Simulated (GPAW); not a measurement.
# BN in line between two Sb chains: current against bias, fitted and tested on a withheld row

System: BN in line between two Sb chains, 8 Sb, 1 B and 1 N in the cell. Cell as run: a = 9.000, b = 9.000, c = 24.625 Å, angles 90.0, 90.0, 90.0°, 10 atoms. From the study “BN in line between two Sb chains: transmission at several levels”.

Method: GPAW LCAO, PAW setups; Landauer transmission from Green's functions with principal layers (ASE), zero bias; GPAW LCAO, PAW setups; Landauer transmission from Green's functions with principal layers (ASE), zero bias (GPAW 26.7.0). Settings shared by all rows: DZP basis, PBE, grid spacing 0.18 Å, smearing width 0.1 eV, energies (-2, 2, 0.05) eV, broadening 0.0001 eV, 1×1×3 SCF mesh, 20 k-points along the leads, period 5.5 Å, temperature 300 K. The geometry was built from estimated bond lengths and not relaxed, so the numbers describe this model structure. Spin-orbit coupling is left out, which matters for the heavy atoms here. The currents use the zero-bias T(E) throughout, which holds only while the bias is small against the distance to the nearest feature.

Current through one cell, from the zero-bias transmission. not self-consistent under bias; the bias window is split evenly.

Computed values, one withheld:

```csv
bias (V),current (μA)
0.1,11.4
0.2,22.8
0.5,56.6
1,?
1.5,157.1
2,198.3
```

Q: What current should the row at bias = 1 V hold? Fit a suitable law to the other rows.

**Law.** With a transmission fixed at zero bias and a window split evenly, the current is odd in the bias: the first term is the conductance and the next ones follow the change of the transmission across the window. In symbols, I = c1 V + c3 V³ + c5 V⁵, with current in μA.

**Fit.** Least squares on 5 rows gives c1 = 114.36, c3 = -4.8892 and c5 = 0.27169.

```csv
bias (V),computed,fit,computed − fit
0.1,11.4,11.43,-0.03
0.2,22.8,22.83,-0.03
0.5,56.6,56.58,0.02
1.5,157.1,157.10,0.00
2,198.3,198.30,0.00
```

In this fit the linear term is a conductance of 1.48 G₀ (G₀ = 77.48 μS).

**Prediction.** At bias = 1 V the law predicts 109.74 μA. The computed value is 109.7 μA, within one unit of its last digit of the prediction. The row lies between fitted rows, so this is an interpolation. The miss is of the size of the rounding of the printed values.

Measured cost: 42 s on 1 thread of Arm Neoverse V1, shared host (GPAW, transmission, PBE, LCAO, BSb8N, 10 atoms, k-mesh 1×1×3, basis dzp, transverse mesh 1×1).

[Logs are printed without paths, hosts, clocks, repeated set-up lines and the standing remarks that a program may print on its own settings, such as how far it seeks lower states.]

[Hosts, paths, dates, database ids (printed as entryN), source tags and the programs' standing remarks are cut or masked in the printed files.]
